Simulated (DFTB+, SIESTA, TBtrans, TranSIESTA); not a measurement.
# Green-function transport: azulenedithiolate between two C chains (relaxed at zero bias, lead layers held), part 2 of 5

A study of how the conductance of azulenedithiolate between two C chains (relaxed at zero bias, lead layers held) changes with the level of theory. The current runs along the third cell vector; the first and last atoms are layers of the leads.

SIESTA 5.4.2, TranSIESTA 5.4.2, TBtrans 5.4.2, DFTB+ 25.1 with libNEGF and DFTB+ 25.1; PBE, numerical atomic orbitals (DZP), PseudoDojo norm-conserving files converted to PSML; other levels are named step by step (the session's first sound run).

So far. Step 2 (Relaxation with the leads held): The path lists 29 of the run's 30 geometries; the energy of the last one is missing from the table. From the first geometry to the last the energy changes by -2.14 eV. Step 3 (The electrode): SIESTA lists orbital radii in bohr. The longest on the lead's atoms, 5.44 bohr, is 2.88 Å, so two such orbitals overlap up to 5.75 Å; the nearest atoms of layers two apart are 8.96 Å apart.

## (4) Self-consistent junction, 0 V, case PBE, DZP

This step: PBE, numerical atomic orbitals (DZP), PseudoDojo norm-conserving files converted to PSML; open system by non-equilibrium Green functions (TranSIESTA 5.4.2).

System of this step: azulenedithiolate between two C chains as built, then relaxed. The cell holds 34 atoms: 26 C, 2 S and 6 H. Its edges and angles: a = 14.414 Å, b = 9.000 Å, c = 30.104 Å, α = 90.0°, β = 90.0°, γ = 90.0°. Regions: left electrode layer, 6 atoms (6 C); scattering region, 22 atoms (14 C, 2 S and 6 H); right electrode layer, 6 atoms (6 C). Vacuum lies along a and b. The structure's axis is c.

The scattering region is made self-consistent with the leads attached; the density comes from a contour in the complex plane, and the charge is free to flow in or out.

Input file DEV.fdf:

```
SystemLabel DEV
NumberOfAtoms 34
NumberOfSpecies 3
%block ChemicalSpeciesLabel
  1 6 C
  2 16 S
  3 1 H
%endblock ChemicalSpeciesLabel
LatticeConstant 1.0 Ang
%block LatticeVectors
  14.413538 0.000000 0.000000
  0.000000 9.000000 0.000000
  0.000000 0.000000 30.104262
%endblock LatticeVectors
AtomicCoordinatesFormat Ang
%block AtomicCoordinatesAndAtomicSpecies
  7.206769 4.500000 0.640000 1
  7.206769 4.500000 1.920000 1
  7.206769 4.500000 3.200000 1
  7.206769 4.500000 4.480000 1
  7.206769 4.500000 5.760000 1
  7.206769 4.500000 7.040000 1
  7.018089 4.500012 8.360824 1
  6.801235 4.500078 9.627756 1
  5.503020 4.499954 10.673840 2
  5.921968 4.500110 12.370617 1
  3.711492 4.500134 12.867024 3
  8.143799 4.500108 12.794225 3
  4.762081 4.500135 13.214014 1
  7.104869 4.500127 13.171563 1
  5.197972 4.500159 14.552975 1
  6.695505 4.500154 14.541557 1
  8.632231 4.500171 15.450452 3
  3.246657 4.500195 15.440264 3
  4.333214 4.500188 15.673916 1
  7.544055 4.500165 15.681772 1
  7.229364 4.500180 17.065656 1
  4.658996 4.500195 17.033274 1
  5.942053 4.500190 17.666260 1
  3.793700 4.500205 17.733151 3
  8.091126 4.500201 17.767158 3
  5.564059 4.500349 19.411855 2
  6.862784 4.500040 20.461197 1
  7.043824 4.500044 21.737599 1
  7.206769 4.500000 23.064262 1
  7.206769 4.500000 24.344262 1
  7.206769 4.500000 25.624262 1
  7.206769 4.500000 26.904262 1
  7.206769 4.500000 28.184262 1
  7.206769 4.500000 29.464262 1
%endblock AtomicCoordinatesAndAtomicSpecies
XC.Functional GGA
XC.Authors PBE
PAO.BasisSize DZP
PAO.EnergyShift 0.01 Ry
PAO.SplitNorm 0.15
Mesh.Cutoff 250 Ry
ElectronicTemperature 300 K
Spin non-polarized
MaxSCFIterations 200
SCF.MustConverge true
SCF.DM.Tolerance 0.002
SCF.H.Tolerance 0.03 eV
TS.SCF.DM.Tolerance 0.0001
TS.SCF.H.Tolerance 2.205e-04 Ry
SCF.Mixer.Method Pulay
SCF.Mixer.Weight 0.1
SCF.Mixer.History 10
WriteMullikenPop 1
%block kgrid.MonkhorstPack
  1 0 0 0.0
  0 1 0 0.0
  0 0 5 0.0
%endblock kgrid.MonkhorstPack
%block TS.Elecs
  Left
  Right
%endblock TS.Elecs
%block TS.Elec.Left
  HS ELEC.TSHS
  chemical-potential Left
  semi-inf-direction -A3
  electrode-position 1
  bulk true
  Eta 0.0001 eV
  Out-of-core true
  tbt.Out-of-core false
%endblock TS.Elec.Left
%block TS.Elec.Right
  HS ELEC.TSHS
  chemical-potential Right
  semi-inf-direction +A3
  electrode-position end -1
  bulk true
  Eta 0.0001 eV
  Out-of-core true
  tbt.Out-of-core false
%endblock TS.Elec.Right
%block TS.ChemPots
  Left
  Right
%endblock TS.ChemPots
%block TS.ChemPot.Left
  mu V/2
  contour.eq
    begin
      C-Left
      T-Left
    end
%endblock TS.ChemPot.Left
%block TS.Contour.C-Left
  part circle
  from -40.0 eV + V/2 to -10 kT + V/2
  points 25
  method g-legendre
%endblock TS.Contour.C-Left
%block TS.Contour.T-Left
  part tail
  from prev to inf
  points 10
  method g-fermi
%endblock TS.Contour.T-Left
%block TS.ChemPot.Right
  mu -V/2
  contour.eq
    begin
      C-Right
      T-Right
    end
%endblock TS.ChemPot.Right
%block TS.Contour.C-Right
  part circle
  from -40.0 eV - V/2 to -10 kT - V/2
  points 25
  method g-legendre
%endblock TS.Contour.C-Right
%block TS.Contour.T-Right
  part tail
  from prev to inf
  points 10
  method g-fermi
%endblock TS.Contour.T-Right
TS.Elecs.Neglect.Principal true
TS.Contours.Eq.Pole 2.5 eV
%block TS.Contours.nEq
  neq
%endblock TS.Contours.nEq
%block TS.Contour.nEq.neq
  part line
  from -|V|/2 - 5 kT to |V|/2 + 5 kT
  delta 0.02 eV
  method mid-rule
%endblock TS.Contour.nEq.neq
SaveElectrostaticPotential true
DM.UseSaveDM true
SolutionMethod transiesta
TS.Voltage 0 eV
TS.SCF.dQ.Converge false
TS.Contours.nEq.Eta 0.005 eV
```

Command:

```bash
$ OMP_NUM_THREADS=1 mpirun -n 2 siesta DEV.fdf > dzp.scf0.out
```

Log:

```text
[set-up: chosen lines alone; mixer, timer, moment and ruler lines and repeats of a warning are left out throughout]
                           *  WELCOME TO SIESTA  *
reinit: Reading from file DEV.fdf
reinit: System Label: DEV
# WARNING: This information might be incomplete!
siesta: System type = chain
initatomlists: Number of atoms, orbitals, and projectors:     34   394   274
redata: Spin configuration                          = none
redata: Mesh Cutoff                                 =   250.0000 Ry
redata: Max. number of SCF Iter                     =      200
Total number of electrons:   122.000000
siesta: k-grid: Number of k-points = 3
ts: Voltage                                         =    0.0000 Volts
ts: Electronic temperature                          =  300.000000 K
ts: Solution method                                 =    BTD
ts:           >> Electrodes <<
ts: >> Left
ts:   Semi-infinite direction for electrode         = negative wrt. E3
ts:   Chemical shift                                =    0.000000 eV
ts:   Electronic temperature                        =  300.000000 K
ts:   Bulk H, S in electrode region                 =    T
ts: >> Right
ts:   Semi-infinite direction for electrode         = positive wrt. E3
ts:   Chemical shift                                =    0.000000 eV
ts:   Electronic temperature                        =  300.000000 K
ts:   Bulk H, S in electrode region                 =    T
ts:            >> Residual contour <<
ts:    Number of poles                              =   16
ts:          >> Equilibrium contour <<
 Left principal cell is perfect!
 Right principal cell is perfect!
Attempting to read DM, EDM from TSDE file... Failed...
Attempting to read DM from file... Failed...
transiesta: Initialization run using siesta
InitMesh: MESH = 144 x 90 x 288 = 3732480
InitMesh: Mesh cutoff (required, used) =   250.000   252.948 Ry
[...]
iscf     Eharris(eV)        E_KS(eV)     FreeEng(eV)     dDmax    Ef(eV) dHmax(eV)
   scf:    1    -4909.581260    -4909.679383    -4909.719124  1.940471 -5.675821 13.590418
   scf:    2    -4925.462583    -4920.539217    -4920.539685  0.259527 -5.756627  5.715722
   scf:    3    -4923.028617    -4921.839273    -4921.839616  0.034451 -5.627992  4.619650
   scf:    4    -4925.234270    -4924.156208    -4924.156459  0.092369 -5.044267  1.481282
   scf:    5    -4924.487296    -4924.374385    -4924.374856  0.029699 -4.716961  1.033542
   scf:    6    -4924.489221    -4924.439928    -4924.440550  0.009950 -4.655148  0.416458
   scf:    7    -4924.478534    -4924.464009    -4924.464812  0.007292 -4.589609  0.158378
   scf:    8    -4924.466437    -4924.465601    -4924.466420  0.001550 -4.586510  0.121114
   scf:    9    -4924.469064    -4924.467807    -4924.468702  0.002155 -4.584319  0.065863
   scf:   10    -4924.468491    -4924.468180    -4924.469102  0.000939 -4.586394  0.026822
SCF Convergence by DM+H criterion
max |DM_out - DM_in|         :     0.0009393715
max |H_out - H_in|      (eV) :     0.0268219212
SCF cycle converged after 10 iterations
[...]
*  WELCOME TO TRANSIESTA  *
[...]
transiesta: Charge distribution, target =    122.00000
Total charge                  [Q]  :    122.00000
Device                        [D]  :     72.31837
Left                          [E1] :    22.50605
Left                 / device [C1] :     1.54110
Right                         [E2] :    22.50487
Right                / device [C2] :     1.53966
Other                         [O]  :      1.58995
Excess charge                [dQ]  :  3.97904E-13
ts-q:         D        E1        C1        E2        C2         dQ
ts-q:    80.209    22.506   -11.979    22.505    -3.927 -0.111E+02
[...]
iscf     Eharris(eV)        E_KS(eV)     FreeEng(eV)     dDmax    Ef(eV) dHmax(eV)
ts-scf:    1    -4667.770325    -5638.942314    -5638.942314 29.282622 -4.586394 87.467048
ts-q:    79.564    22.506     1.561    22.505     1.533  0.726E+01
ts-scf:    2    -5583.640793    -6087.580508    -6087.580508 28.398923 -4.586394 66.389823
ts-q:    76.774    22.506     1.573    22.505     1.534  0.448E+01
ts-scf:    3    -6196.843362    -6148.192374    -6148.192374  3.348729 -4.586394 40.726513
ts-q:    75.318    22.506     1.538    22.505     1.574  0.303E+01
ts-scf:    4    -6177.054502    -6164.293300    -6164.293300  1.998748 -4.586394 29.060280
ts-q:    74.213    22.506     1.525    22.505     1.588  0.193E+01
ts-scf:    5    -6166.665866    -6166.817093    -6166.817093  1.946865 -4.586394 18.831077
ts-q:    73.987    22.506     1.526    22.505     1.584  0.170E+01
ts-scf:    6    -6166.737694    -6166.783519    -6166.783519  0.363439 -4.586394 16.393765
ts-q:    73.241    22.506     1.573    22.505     1.587  0.100E+01
[... further lines left out ...]
ts-q:    72.459    22.506     1.426    22.505     1.471 -0.435E-01
ts-scf:   27    -6152.933786    -6153.617708    -6153.617708  0.030828 -4.586394  0.321918
ts-q:    72.471    22.506     1.450    22.505     1.471 -0.687E-02
ts-scf:   28    -6154.888632    -6154.252947    -6154.252947  0.026458 -4.586394  0.216268
ts-q:    72.457    22.506     1.409    22.505     1.471 -0.614E-01
ts-scf:   29    -6152.572949    -6153.429172    -6153.429172  0.062016 -4.586394  0.519924
ts-q:    72.472    22.506     1.438    22.505     1.471 -0.172E-01
ts-scf:   30    -6154.777288    -6154.104254    -6154.104254  0.044596 -4.586394  0.079165
ts-q:    72.466    22.506     1.428    22.505     1.471 -0.339E-01
ts-scf:   31    -6153.608502    -6153.859253    -6153.859253  0.019231 -4.586394  0.133481
ts-q:    72.470    22.506     1.433    22.505     1.471 -0.252E-01
ts-scf:   32    -6154.120422    -6153.989013    -6153.989013  0.008790 -4.586394  0.023915
ts-q:    72.470    22.506     1.433    22.505     1.471 -0.243E-01
ts-scf:   33    -6154.010125    -6153.999472    -6153.999472  0.001360 -4.586394  0.010074
ts-q:    72.471    22.506     1.433    22.505     1.471 -0.234E-01
ts-scf:   34    -6154.034591    -6154.016927    -6154.016927  0.001730 -4.586394  0.004074
ts-q:    72.471    22.506     1.433    22.505     1.471 -0.238E-01
ts-scf:   35    -6154.006121    -6154.011575    -6154.011575  0.000647 -4.586394  0.001785
ts-q:    72.471    22.506     1.433    22.505     1.471 -0.237E-01
ts-scf:   36    -6154.018237    -6154.014888    -6154.014888  0.000218 -4.586394  0.002635
ts-q:    72.471    22.506     1.433    22.505     1.471 -0.238E-01
ts-scf:   37    -6154.010213    -6154.012567    -6154.012567  0.000164 -4.586394  0.000658
ts-q:    72.471    22.506     1.433    22.505     1.471 -0.238E-01
ts-scf:   38    -6154.012940    -6154.012750    -6154.012750  0.000077 -4.586394  0.000356
SCF Convergence by DM+H criterion
max |DM_out - DM_in|         :     0.0000771571
max |H_out - H_in|      (eV) :     0.0003562113
     Q(TS) - Q(dev)          :    -0.0237957144
SCF cycle converged after 38 iterations
[...]
siesta: E_KS(eV) =            -4923.7049
[...]
Max    3.047716    constrained
[...]
Max    2.692473    constrained
[...]
transiesta: Charge distribution, target =    122.00000
Total charge                  [Q]  :    121.97620
Device                        [D]  :     72.47129
Left                          [E1] :    22.50605
Left                 / device [C1] :     1.43288
Right                         [E2] :    22.50487
Right                / device [C2] :     1.47115
Other                         [O]  :      1.58995
Excess charge                [dQ]  : -2.37957E-02
[...]
siesta: Final energy (eV):
siesta:  Band Struct. =   -1564.086168
siesta:       Kinetic =    3147.517117
siesta:       Hartree =    9393.669940
siesta:         Edftu =       0.000000
siesta:       Eso     =       0.000000
siesta:    Ext. field =       0.000000
siesta:         Exch. =   -1574.283538
siesta:         Corr. =    -145.136783
siesta:     Bulk bias =       0.000000
siesta:   Exch.-corr. =   -1719.420321
siesta:  Ion-electron =  -21637.986981
siesta:       Ion-ion =    5892.515343
siesta:       Ekinion =       0.000000
siesta: D3 dispersion =       0.000000
siesta:         Total =   -4923.704901
ts:         E-dN  =       0.000000
ts:     Band Stru =    -970.872501
ts:       Kinetic =    1855.102540
ts:      Ion-elec =  -21575.880252
ts:         Total =   -6154.012750
siesta:         Fermi =      -4.586394
[...]
WARNING: BASIS_ENTHALPY and BASIS_HARRIS_ENTHALPY files are deprecated. They will be removed in future releases.
[...]
dhscf: Vacuum level (max, mean) =    0.011042   -0.294285 eV
[...]
Job completed
Job completed
```

Elapsed: 94 s, on 2 MPI ranks of Intel Xeon 6975P-C (Granite Rapids), shared host; peak memory 0.87 GiB.

This step gave:

```yaml
orbitals: 394
excess_charge_of_the_open_region: -0.0238 e
```

The open region is not held to a fixed charge; it ends 0.024 electron under neutrality, which is small.

(Continued in part 3 of 5.)

[Logs are printed without paths, hosts, clocks, repeated set-up lines and the standing remarks that a program may print on its own settings, such as how far it seeks lower states.]

[Hosts, paths, dates, database ids (printed as entryN), source tags and the programs' standing remarks are cut or masked in the printed files.]

[The hand estimate by Mott's formula is printed only where it lies within 25 % of the full integral.]
